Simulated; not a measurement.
# Simulated STM of Cu(111)-(2x1)-Au surface alloy, part 2 of 3

Aim: Tersoff-Hamann images and vacuum spectra of Cu(111)-(2x1)-Au surface alloy.

Plane-wave DFT, PBE, built-in PAW (the session's first sound run).

So far, work function, upper face (eV): step 2 (relaxation) 5.00.

## 3. Band densities for the images

This step: plane-wave DFT, PBE, built-in PAW; Tersoff-Hamann images.

In the Tersoff-Hamann model the current follows the density of the states between the Fermi level and the bias, at the tip's place. That density is a faint tail, so the mesh is dense, empty bands are added and converged tightly, and narrow windows give the spectrum.

File input.yaml:

```yaml
crystal:
  lattice:
    - [5.1053109602, 0.0, 0.0]
    - [1.27632774, 2.2106644929, 0.0]
    - [0.0, 0.0, 23.6167034153]
  atoms:
    - { symbol: Cu, position: [0.0, 0.0, 0.359914754] }
    - { symbol: Cu, position: [0.5, 0.0, 0.359914754] }
    - { symbol: Cu, position: [0.16666667, 0.33333333, 0.4481673113] }
    - { symbol: Cu, position: [0.66666667, 0.33333333, 0.4481673113] }
    - { symbol: Cu, position: [0.3332084065, 0.6667915935, 0.5361310843] }
    - { symbol: Cu, position: [0.8336816721, 0.6663183279, 0.5356556618] }
    - { symbol: Cu, position: [-0.0004987952, 0.0004987952, 0.6252609096] }
    - { symbol: Au, position: [0.4996774555, 0.0003225445, 0.637402743] }
kpoints:
  mp_grid: { grid: [12, 30, 1] }
hamiltonian:
  xc: pbe
scf:
  occupations: { method: fermi_dirac, width: 0.05 }
  convergence: { dr2_threshold: 1.0e-09 }
  n_extra_bands: 18
efield:
  axis: 3
  dipole_correction: true
  ramp_position: 0.97
  ramp_width: 0.06
output:
  band_densities:
    - { e_range: [-0.1, 0] }
    - { e_range: [-0.5, 0] }
    - { e_range: [-1.0, 0] }
    - { e_range: [0, 0.1] }
    - { e_range: [0, 0.5] }
    - { e_range: [0, 1.0] }
    - { e_range: [-2.0, -1.8] }
    - { e_range: [-1.8, -1.6] }
    - { e_range: [-1.6, -1.4] }
    - { e_range: [-1.4, -1.2] }
    - { e_range: [-1.2, -1.0] }
    - { e_range: [-1.0, -0.8] }
    - { e_range: [-0.8, -0.6] }
    - { e_range: [-0.6, -0.4] }
    - { e_range: [-0.4, -0.2] }
    - { e_range: [-0.2, 0.0] }
    - { e_range: [0.0, 0.2] }
    - { e_range: [0.2, 0.4] }
    - { e_range: [0.4, 0.6] }
    - { e_range: [0.6, 0.8] }
    - { e_range: [0.8, 1.0] }
    - { e_range: [1.0, 1.2] }
    - { e_range: [1.2, 1.4] }
    - { e_range: [1.4, 1.6] }
    - { e_range: [1.6, 1.8] }
    - { e_range: [1.8, 2.0] }
  band_residual_tolerance: 0.0001
  dos: { projected: true, e_range: [-5, 4] }
  write_potential: true
  write_density: true
  volumetric_format: npy
```

Command:

```sh
$ dft run input.yaml --threads 4 --pin off --max-ram 6144MiB --backend cpu --events-out ev --progress --plain --runs-dir out
```

Numbers of over 12 decimals in the logs are rounded to 6 here.

Output:

```text
Warning: crystal.symmetry: narrowed to the stabiliser of the k-point mesh — unitary ops 2 → 1; excluded 1 operation that carries a point of the 12×30×1 mesh (shift [0, 0, 0]) off the mesh (the run samples exactly the mesh kpoints.mp_grid names, as under crystal.symmetry.detect: false, and its converged state has the mesh's symmetry, not the crystal's; ε∞, the Born charges and the force constants of a linear response (`dielectric:` by the response, `phonons.method: dfpt`) are averaged over those of the crystal's operations that the state keeps within a tolerance, where `mesh_tensors`, `unaveraged_element` or `gamma_mean_max_change_ev_ang2` stands beside them; [rest of the remark cut]
[...]
Crystal: 8 atoms, lattice volume = 266.541 Å³
Basis set: ecut = 420 eV, 5261 PW (Γ)
Bands: 94, of which v1, the nominal top of the filled ones, is band 76 counted from 1 (75 counted from 0)
Symmetry: 1 space group operations
k-points: 182 of 360 (time reversal used)
[...]
SCF iter   1: F=—  HF=-59523.871859 eV  |F-HF|=—  |Δ(HF+E_count)|=         —  Δρ=2.60e-3  dr2=1.71e-1  ethr=1.77e-3  p=-0.012 e·Å  D=-7.86e-3 V/Å  ΔV_dip=0.19 eV  dr2_dipole=4.99e-2  V_vac-E_F(+/−)=4.85/4.66 eV  ⟨swp⟩=7.4  Hψ=73264  notcnv=0  defer=1022
[...]
SCF iter  13: F=-59523.876581 eV  HF=-59523.876581 eV  |F-HF|=1.08e-9  |Δ(HF+E_count)|=   1.81e-8  Δρ=2.03e-7  dr2=1.10e-10  ethr=1.00e-12  p=-0.015 e·Å  D=-1.01e-2 V/Å  ΔV_dip=0.24 eV  dr2_dipole=1.89e-11  V_vac-E_F(+/−)=5.04/4.81 eV  ⟨swp⟩=18.2  Hψ=79997  notcnv=0
SCF 1 converged in 13 iterations: F = -59523.876581 eV  dr2 = 1.10e-10
[...]
WARN: The output density's exchange-correlation potential varies sharply where the density is thin. Do not read a vacuum level from v_tot or v_xc, or from such a field of the output density. On a cell that repeats whose density bears no net charge and no dipole along the vacuum's axis use v_es (v_loc + v_h of the components); under efield.dipole_correction with no amplitude use v_es + v_field, which holds any externa [...]
SCF converged after 13 iterations
Free energy (F): -59523.876581 eV
[...]
Internal energy: -59523.850769 eV  (E = F + TS)
E sigma→0 (E₀):  -59523.863675 eV
Entropy (-TS):   -0.025811 eV (-3.226 meV/atom)
Fermi energy:    3.473126 eV
Dipole field:    D = -0.010075 V/Å  (p = -0.014841 e·Å, saw-weighted, corrected)
Work function:   Φ+ = 5.0432 eV   Φ− = 4.8053 eV
[...]
--- Band table (eV; the first three rows and the last of 182) ---
  k-point 0: bands = [... 72 lower, 1.9861, 2.0819, 2.1729, 2.2973, 3.0601, 3.3520, 4.3189, 4.8660, ... 14 higher]
  k-point 1: bands = [... 72 lower, 1.9677, 2.1326, 2.2044, 2.2375, 3.1674, 3.3843, 4.2574, 4.9059, ... 14 higher]
  k-point 2: bands = [... 72 lower, 1.9178, 2.0513, 2.0926, 2.4610, 3.3436, 3.5369, 4.1834, 5.0574, ... 14 higher]
  k-point 181: bands = [... 72 lower, 3.3925, 3.4833, 4.0566, 4.4760, 5.3352, 5.9472, 7.5273, 7.8056, ... 14 higher]
--- Band densities, each state counted as filled ---
  window                                       electrons  max residual (eV)  cut levels
  e_range: [-0.1, 0]                            0.394444             3.9e-6           0
  e_range: [-0.5, 0]                            1.316667             3.9e-6           0
  e_range: [-1, 0]                              2.744444             3.9e-6           0
  e_range: [0, 0.1]                             0.327778             1.7e-5           0
  e_range: [0, 0.5]                             1.083333             5.0e-5           0
  e_range: [0, 1]                               2.450000             5.0e-5           0
  e_range: [-2, -1.8]                           6.094444             1.1e-6           0
  e_range: [-1.8, -1.6]                         6.900000             1.2e-6           0
  e_range: [-1.6, -1.4]                         5.522222             9.9e-7           0
  e_range: [-1.4, -1.2]                         1.166667             1.8e-6           0
  e_range: [-1.2, -1]                           0.633333             1.6e-6           0
  e_range: [-1, -0.8]                           0.505556             1.7e-6           0
  e_range: [-0.8, -0.6]                         0.588889             1.5e-6           0
  e_range: [-0.6, -0.4]                         0.583333             2.1e-6           0
  e_range: [-0.4, -0.2]                         0.411111             2.0e-6           0
  e_range: [-0.2, 0]                            0.655556             3.9e-6           0
  e_range: [0, 0.2]                             0.527778             4.0e-5           0
  e_range: [0.2, 0.4]                           0.433333             4.9e-5           0
  e_range: [0.4, 0.6]                           0.472222             5.0e-5           0
  e_range: [0.6, 0.8]                           0.666667             3.5e-5           0
  e_range: [0.8, 1]                             0.350000             2.8e-5           0
  e_range: [1, 1.2]                             0.494444             4.8e-5           0
  e_range: [1.2, 1.4]                           0.500000             5.0e-5           0
  e_range: [1.4, 1.6]                           0.533333             4.8e-5           0
  e_range: [1.6, 1.8]                           0.466667             3.2e-5           0
  e_range: [1.8, 2]                             0.472222             4.7e-5           0
```

Wall time 3.9 min (4 threads of Arm Neoverse V1, shared host); peak memory 4.3 GiB; 16 min of CPU time.

In the SCF lines HF is the Harris–Foulkes energy and dr2 the Hartree energy of the density residual, in eV; the loop may stop once dr2 is under the threshold and the program's other checks hold. Hψ counts applications of the Hamiltonian.

This step gave:

| Item | Value |
| --- | --- |
| energy at zero smearing | -59523.8637 eV |
| work function, upper face | 5.043 eV |
| work function, lower face | 4.805 eV |
| dipole along the normal | -0.01484 e·Å |
| decay constant at -0.1 V | 1.167 Å⁻¹ |
| decay constant at -0.5 V | 1.195 Å⁻¹ |
| decay constant at -1 V | 1.216 Å⁻¹ |
| decay constant at +0.1 V | 1.185 Å⁻¹ |
| decay constant at +0.5 V | 1.157 Å⁻¹ |
| decay constant at +1 V | 1.140 Å⁻¹ |
| step between the vacuum levels | 0.2379 eV |

Tip height over the top atom over a1 and a2. Constant current at the density 4.990e-05 e/Å^3, sample bias +0.5 V.

Values in Å, 12 rows by 16 columns, each cell a mean:
```
3.40 3.42 3.44 3.47 3.50 3.54 3.56 3.58 3.58 3.58 3.55 3.52 3.49 3.45 3.43 3.41
3.40 3.42 3.44 3.47 3.50 3.53 3.56 3.58 3.58 3.57 3.56 3.53 3.49 3.46 3.43 3.41
3.40 3.42 3.44 3.47 3.50 3.53 3.56 3.57 3.58 3.57 3.55 3.53 3.49 3.46 3.43 3.41
3.40 3.42 3.44 3.47 3.50 3.53 3.55 3.57 3.58 3.57 3.55 3.52 3.49 3.46 3.43 3.41
3.40 3.42 3.44 3.47 3.50 3.53 3.55 3.57 3.57 3.56 3.55 3.52 3.49 3.46 3.43 3.41
3.40 3.42 3.44 3.47 3.51 3.53 3.56 3.57 3.57 3.56 3.54 3.52 3.49 3.46 3.43 3.41
3.40 3.42 3.44 3.47 3.51 3.54 3.56 3.57 3.57 3.56 3.54 3.52 3.49 3.45 3.43 3.41
3.40 3.42 3.44 3.48 3.51 3.54 3.56 3.57 3.57 3.56 3.54 3.51 3.48 3.45 3.43 3.41
3.40 3.42 3.44 3.47 3.51 3.54 3.57 3.58 3.58 3.56 3.54 3.51 3.48 3.45 3.42 3.41
3.40 3.42 3.44 3.47 3.51 3.54 3.57 3.58 3.58 3.57 3.55 3.52 3.48 3.45 3.42 3.41
3.40 3.42 3.44 3.47 3.51 3.54 3.57 3.58 3.58 3.57 3.55 3.52 3.48 3.45 3.42 3.41
3.40 3.42 3.44 3.47 3.51 3.54 3.57 3.58 3.58 3.57 3.55 3.52 3.49 3.45 3.42 3.41
```
Columns: a1 from 0 to 0.944; rows upwards: a2 from 0 to 0.944.

Tip height over the top atom over a1 and a2. Constant current at the density 8.533e-06 e/Å^3, sample bias -0.1 V.

Values in Å, 12 rows by 16 columns, each cell a mean:
```
3.41 3.42 3.44 3.47 3.51 3.54 3.56 3.58 3.58 3.57 3.55 3.53 3.49 3.46 3.43 3.41
3.41 3.42 3.44 3.47 3.50 3.53 3.56 3.57 3.58 3.57 3.55 3.53 3.50 3.46 3.43 3.41
3.41 3.42 3.44 3.47 3.50 3.53 3.55 3.57 3.57 3.57 3.55 3.53 3.50 3.47 3.44 3.42
3.41 3.43 3.45 3.47 3.50 3.53 3.55 3.56 3.57 3.56 3.55 3.53 3.50 3.47 3.44 3.42
3.42 3.43 3.45 3.48 3.50 3.53 3.55 3.56 3.56 3.55 3.54 3.52 3.49 3.46 3.44 3.42
3.42 3.43 3.45 3.48 3.51 3.53 3.55 3.56 3.56 3.55 3.53 3.51 3.49 3.46 3.44 3.42
3.42 3.43 3.45 3.48 3.51 3.54 3.55 3.56 3.56 3.55 3.53 3.51 3.48 3.46 3.43 3.42
3.42 3.43 3.45 3.48 3.51 3.54 3.56 3.57 3.56 3.55 3.53 3.50 3.48 3.45 3.43 3.42
3.41 3.43 3.45 3.48 3.52 3.54 3.56 3.57 3.57 3.55 3.53 3.51 3.48 3.45 3.43 3.41
3.41 3.43 3.45 3.48 3.52 3.55 3.57 3.58 3.57 3.56 3.54 3.51 3.48 3.45 3.42 3.41
3.41 3.42 3.45 3.48 3.51 3.54 3.57 3.58 3.58 3.57 3.54 3.52 3.48 3.45 3.42 3.41
3.41 3.42 3.45 3.48 3.51 3.54 3.57 3.58 3.58 3.57 3.55 3.52 3.49 3.45 3.43 3.41
```
Columns: a1 from 0 to 0.944; rows upwards: a2 from 0 to 0.944.

Tip height over the top atom over a1 and a2. Constant current at the density 3.636e-05 e/Å^3, sample bias -0.5 V.

Ten even steps from '0' (3.40 Å) to '9' (3.59 Å):
```
001246789998764210
001246789998764210
001246789998764210
001245789998764210
001245789998764210
001245789998764210
001246789998764210
001246788988754210
001346789988754210
001346789988654210
001346789988653210
001346789988653210
001346789998653210
001346899998653210
001346899998753210
001246899998753210
001246799998754210
001246799998754210
```
Columns: a1 from 0 to 0.944; rows upwards: a2 from 0 to 0.944.

Tip height over the top atom over a1 and a2. Constant current at the density 5.987e-05 e/Å^3, sample bias -1 V.

Values in Å, 12 rows by 16 columns, each cell a mean:
```
3.41 3.42 3.44 3.47 3.50 3.53 3.56 3.58 3.58 3.58 3.56 3.53 3.50 3.46 3.43 3.41
3.41 3.42 3.44 3.47 3.50 3.53 3.56 3.57 3.58 3.57 3.56 3.53 3.50 3.46 3.43 3.41
3.41 3.42 3.44 3.47 3.50 3.53 3.55 3.57 3.58 3.57 3.56 3.53 3.50 3.46 3.43 3.41
3.41 3.42 3.44 3.47 3.50 3.53 3.55 3.57 3.57 3.57 3.55 3.53 3.50 3.46 3.43 3.41
3.41 3.42 3.44 3.47 3.50 3.53 3.55 3.56 3.57 3.56 3.55 3.53 3.50 3.46 3.43 3.41
3.41 3.42 3.44 3.47 3.50 3.53 3.55 3.56 3.57 3.56 3.54 3.52 3.49 3.46 3.43 3.41
3.41 3.42 3.44 3.47 3.50 3.53 3.55 3.57 3.57 3.56 3.54 3.52 3.49 3.46 3.43 3.41
3.41 3.42 3.44 3.47 3.51 3.54 3.56 3.57 3.57 3.56 3.54 3.52 3.49 3.46 3.43 3.41
3.41 3.42 3.44 3.47 3.51 3.54 3.56 3.57 3.57 3.56 3.54 3.52 3.49 3.46 3.43 3.41
3.41 3.42 3.44 3.47 3.51 3.54 3.56 3.58 3.58 3.57 3.55 3.52 3.49 3.46 3.43 3.41
3.41 3.42 3.44 3.47 3.50 3.54 3.56 3.58 3.58 3.57 3.55 3.52 3.49 3.46 3.43 3.41
3.41 3.42 3.44 3.47 3.50 3.54 3.56 3.58 3.58 3.57 3.55 3.53 3.49 3.46 3.43 3.41
```
Columns: a1 from 0 to 0.944; rows upwards: a2 from 0 to 0.944.

Density over a1 and a2. Constant height 3.5 Å over the top atom, sample bias +1 V.

Values in units of 1e-4 e/Å³, 12 rows by 16 columns, each cell a mean:
```
0.9 0.9 1.0 1.0 1.1 1.2 1.3 1.4 1.4 1.4 1.3 1.2 1.1 1.0 1.0 0.9
0.9 0.9 1.0 1.0 1.1 1.2 1.3 1.4 1.4 1.4 1.3 1.2 1.1 1.0 1.0 0.9
0.9 0.9 1.0 1.0 1.1 1.2 1.3 1.4 1.4 1.4 1.3 1.2 1.1 1.0 1.0 0.9
0.9 0.9 1.0 1.0 1.1 1.2 1.3 1.3 1.4 1.3 1.3 1.2 1.1 1.0 1.0 0.9
0.9 0.9 1.0 1.0 1.1 1.2 1.3 1.3 1.4 1.3 1.3 1.2 1.1 1.0 1.0 0.9
0.9 0.9 1.0 1.0 1.1 1.2 1.3 1.3 1.3 1.3 1.3 1.2 1.1 1.0 1.0 0.9
0.9 0.9 1.0 1.1 1.1 1.2 1.3 1.3 1.4 1.3 1.3 1.2 1.1 1.0 1.0 0.9
0.9 0.9 1.0 1.1 1.1 1.2 1.3 1.4 1.4 1.3 1.3 1.2 1.1 1.0 1.0 0.9
0.9 0.9 1.0 1.1 1.1 1.2 1.3 1.4 1.4 1.3 1.3 1.2 1.1 1.0 1.0 0.9
0.9 0.9 1.0 1.1 1.1 1.2 1.3 1.4 1.4 1.3 1.3 1.2 1.1 1.0 1.0 0.9
0.9 0.9 1.0 1.0 1.1 1.2 1.3 1.4 1.4 1.4 1.3 1.2 1.1 1.0 1.0 0.9
0.9 0.9 1.0 1.0 1.1 1.2 1.3 1.4 1.4 1.4 1.3 1.2 1.1 1.0 1.0 0.9
```
Columns: a1 from 0 to 0.944; rows upwards: a2 from 0 to 0.944.

Table of local density of states 4 A over the top atom by energy, zero at the Fermi level; values in e/(Å³ eV):

```
energy (eV)  mean over the cell  over Au (atom 8)  over Cu (atom 7)
      -1.90              8.5e-6            1.2e-5            6.3e-6
      -1.70              5.8e-6            7.4e-6            5.0e-6
      -1.50              5.7e-6            6.9e-6            4.8e-6
      -1.30              1.3e-5            1.6e-5            1.1e-5
      -1.10              1.2e-5            1.4e-5            1.0e-5
      -0.90              1.0e-5            1.2e-5            8.4e-6
      -0.70              1.5e-5            1.7e-5            1.3e-5
      -0.50              1.7e-5            2.0e-5            1.4e-5
      -0.30              2.4e-5            2.9e-5            2.0e-5
      -0.10              2.3e-5            2.7e-5            1.9e-5
      -0.05              2.7e-5            3.1e-5            2.3e-5
       0.05              3.5e-5            4.0e-5            3.0e-5
       0.10              3.2e-5            3.7e-5            2.7e-5
       0.30              3.4e-5            4.0e-5            2.8e-5
       0.50              4.0e-5            4.8e-5            3.3e-5
       0.70              3.9e-5            4.7e-5            3.1e-5
       0.90              3.7e-5            4.4e-5            3.1e-5
       1.10              5.3e-5            6.3e-5            4.4e-5
       1.30              3.8e-5            4.8e-5            3.0e-5
       1.50              4.7e-5            5.6e-5            3.8e-5
       1.70              6.4e-5            7.8e-5            5.0e-5
       1.90              5.4e-5            6.7e-5            4.3e-5
```

States from 0 to 0.1 eV. The planar mean of the window's density by height over the top atom:

```
height over the top atom (Å)  planar mean of the window's density (e/Å³)
                        1.50                                      9.0e-4
                        1.75                                      5.6e-4
                        2.00                                      3.3e-4
                        2.25                                      1.9e-4
                        2.50                                      1.1e-4
                        2.75                                      6.4e-5
                        3.00                                      3.6e-5
                        3.25                                      2.0e-5
                        3.50                                      1.1e-5
                        3.75                                      6.3e-6
                        4.00                                      3.5e-6
                        4.25                                      1.9e-6
                        4.50                                      1.1e-6
                        4.75                                      5.8e-7
                        5.00                                      3.2e-7
                        5.25                                      1.7e-7
                        5.50                                      9.5e-8
                        5.75                                      5.2e-8
                        6.00                                      2.8e-8
                        6.25                                      1.6e-8
                        6.50                                      8.6e-9
                        6.75                                      4.7e-9
                        7.00                                      2.6e-9
```

Projected DOS per atom over height of the atomic layer and energy from the Fermi level. Layers: Cu2 Cu2 Cu2 CuAu from below.

Ten even steps from '0' (0.04 states/eV) to '9' (4.88 states/eV), each cell a mean:
```
0000
0000
0000
0000
0000
0000
0000
0000
0000
0000
0000
0000
1001
8874
9686
7566
9775
4563
3443
2532
1333
0113
```
Columns: height of the atomic layer (Å) from 8.5 to 14.9; rows upwards: energy from the Fermi level (eV) from -4.97 to 3.92.

Band density in the ca plane at fractional y = 0.000, with atoms of Cu and Au within 0.2 Å of it.

Ten steps, logarithmic in the rise over the least value, from '0' (0.00 × 1e-2 Å⁻³) to '9' (7.60 × 1e-2 Å⁻³), each cell a mean:
```
12348841233322222222378521100000000000000000
12345532333332223322356321100000000000000000
12233333333332233322233222100000000000000000
12233333334333233322223332110000000000000000
12334433334333333322135543210000000000000000
12347742333333333321146643210000000000000000
12359952233333333320256644210000000000000000
12358842233333333321246643210000000000000000
12345532333333333321136643210000000000000000
12233332233322234322123432110000000000000000
12233332234322223322222222110000000000000000
12334432233322223222344321100000000000000000
12347732233322222222367421100000000000000000
12359951223222222222389621100000000000000000
```
Columns run along c (16.0 Å, from fractional 0.29 to 0.97 of the cell), rows up along a (5.1 Å). Atoms in or near the plane, at fractional coordinates: Cu at (0.36, 0.00), Cu at (0.36, 0.50), Cu at (0.63, 0.00), Au at (0.64, 0.50).

Band density in the ca plane at fractional y = 0.000, with atoms of Cu and Au within 0.2 Å of it.

Ten steps, logarithmic in the rise over the least value, from '0' (0.00 Å⁻³) to '9' (0.27 Å⁻³), each cell a mean:
```
12357842222222223322378532110000000000000000
12334432223222223322345322110000000000000000
12333322233322223322223222110000000000000000
12233322233322233322222332210000000000000000
12333322223222233321124433210000000000000000
12346632222222233221145544311000000000000000
12459952222222222210256644321000000000000000
12357842222222222221246544321000000000000000
12334432223222223221134543210000000000000000
12333322233322223322123332210000000000000000
12233322233322223322222222110000000000000000
12333322222222223322233322110000000000000000
12346632222222223322367432110000000000000000
13459952222222223222499642110000000000000000
```
Columns run along c (16.0 Å, from fractional 0.29 to 0.97 of the cell), rows up along a (5.1 Å). Atoms in or near the plane, at fractional coordinates: Cu at (0.36, 0.00), Cu at (0.36, 0.50), Cu at (0.63, 0.00), Au at (0.64, 0.50).

Band density in the ca plane at fractional y = 0.000, with atoms of Cu and Au within 0.2 Å of it.

Ten steps, logarithmic in the rise over the least value, from '0' (0.00 Å⁻³) to '9' (0.66 Å⁻³), each cell a mean:
```
12347841122222222221378532100000000000000000
12234421222222222222245322100000000000000000
11222222223222222222222221100000000000000000
11222222223322223221122222110000000000000000
11233322222222222221123432210000000000000000
12346631122222222211135543210000000000000000
12359952122222222210246544210000000000000000
12347842122222222210245543210000000000000000
12234421222222222211134433210000000000000000
11222222223222223221122332110000000000000000
11222222223322223321122222100000000000000000
12233322222222222222233222100000000000000000
12346631122222222221367432100000000000000000
12359952122222222221499632100000000000000000
```
Columns run along c (16.0 Å, from fractional 0.29 to 0.97 of the cell), rows up along a (5.1 Å). Atoms in or near the plane, at fractional coordinates: Cu at (0.36, 0.00), Cu at (0.36, 0.50), Cu at (0.63, 0.00), Au at (0.64, 0.50).

By hand: a state at energy E under a flat barrier decays with κ = 0.512 √(barrier in eV) Å⁻¹. For the window at +0.1 V the mean barrier is 5.04 − (+0.05) = 4.99 eV, so κ = 1.14 Å⁻¹ for states at the zone centre; the fit gives 1.18 Å⁻¹. It is larger, as for states with momentum along the surface, which decay faster.

Over the biases and setpoints the corrugation runs from 0.15 to 0.20 Å.

(Part 2 of 3 ends here.)

[Logs are printed without paths, hosts, clocks, repeated set-up lines and the standing remarks that a program may print on its own settings, such as how far it seeks lower states.]

[Hosts, paths, dates, database ids (printed as entryN), source tags and the programs' standing remarks are cut or masked in the printed files.]
